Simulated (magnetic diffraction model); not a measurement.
**Solving a magnetic structure from powder neutron data: NdV4**

Space group I4/mmm (no. 139), a = 4.1180 Å, c = 10.9740 Å.

```csv
site,atom,x,y,z
2a,Nd,0,0,0
4e,V,1/2,1/2,0.1158
4d,V,1/2,0,1/4
```

This is a made-up structure (elements placed in a structure type, unrelaxed), so the numbers test the method and describe no known phase.

Only Nd is taken to order (form factors of Nd3+); orders and moment sizes are assumed, and not adapted to the symmetry. Radiation: neutrons of λ = 2.567 Å, 5° to 80°; isotropic B of 0.17 Å² (Nd) and 0.28 Å² (V). Simulated constant-wavelength pattern: nuclear and magnetic terms add, the magnetic one as |2.695 fm × Σ f S⊥ exp(2πi Q·r) exp(−B s²)|², summed over all Q at one angle with the factor 1/(sin²θ cos θ). For collinear order S is the moment m, which repeats by lattice and centring translations R with the sign exp(−2πi k·R). Free-ion form factors, Sears's scattering lengths of 1992, no absorption; a label names one of the reflections at its angle. The strongest nuclear line in the range is 100, and lines under 0.2 are left out.

Above the ordering temperature:

| 2θ (°) | index | I |
| --- | --- | --- |
| 27.06 | (0 0 2) | 50.5 |
| 38.89 | (1 0 1) | 100.0 |
| 52.31 | (1 1 0) | 25.9 |
| 55.79 | (0 0 4) | 11.6 |
| 55.98 | (1 0 3) | 41.2 |
| 59.87 | (1 1 2) | 33.0 |
| 77.12 | (2 0 0) | 9.5 |
| 80.00 | (1 1 4) | 40.2 |

Below it (cell unchanged):

```tsv
2θ (°)	I
27.06	74.9
38.89	126.6
52.31	32.5
55.79	17.4
55.98	59.3
59.87	45.4
77.12	12.7
80.00	49.5
```

**Question.** Find the propagation vector, then choose among these models:
A. collinear moments along [001], 2.2 μB on Nd
B. collinear moments along [100], 2.2 μB on Nd
C. collinear moments along [110], 2.2 μB on Nd

No line moves, and magnetic intensity falls on nuclear lines such as the one at 38.89°, so the magnetic cell equals the chemical primitive cell: k = 0.

Magnetic intensity, observed (below minus above) and for each model:

| 2θ (°) | index | observed | A | B | C |
| --- | --- | --- | --- | --- | --- |
| 27.06 | (0 0 2) | 24.4 | <0.2 | 24.4 | 24.4 |
| 38.89 | (1 0 1) | 26.6 | 41.5 | 26.6 | 26.6 |
| 52.31 | (1 1 0) | 6.6 | 13.2 | 6.6 | 6.6 |
| 55.79 | (0 0 4) | 5.8 | <0.2 | 5.8 | 5.8 |
| 55.98 | (1 0 3) | 18.1 | 10.2 | 18.1 | 18.1 |
| 59.87 | (1 1 2) | 12.5 | 16.0 | 12.5 | 12.5 |
| 77.12 | (2 0 0) | 3.2 | 6.5 | 3.2 | 3.2 |
| 80.00 | (1 1 4) | 9.3 | 5.7 | 9.3 | 9.3 |

Models B and C match alike on every line, so these data can't choose among them (such ties are often domains of one structure): a powder sees only the angle between collinear moments and the unique axis of a uniaxial spin configuration, and no direction at all where the configuration is cubic.

The structure used: k = (0 0 0), collinear moments along [110], 2.2 μB on Nd.

[Logs are printed without paths, hosts, clocks, repeated set-up lines and the standing remarks that a program may print on its own settings, such as how far it seeks lower states.]
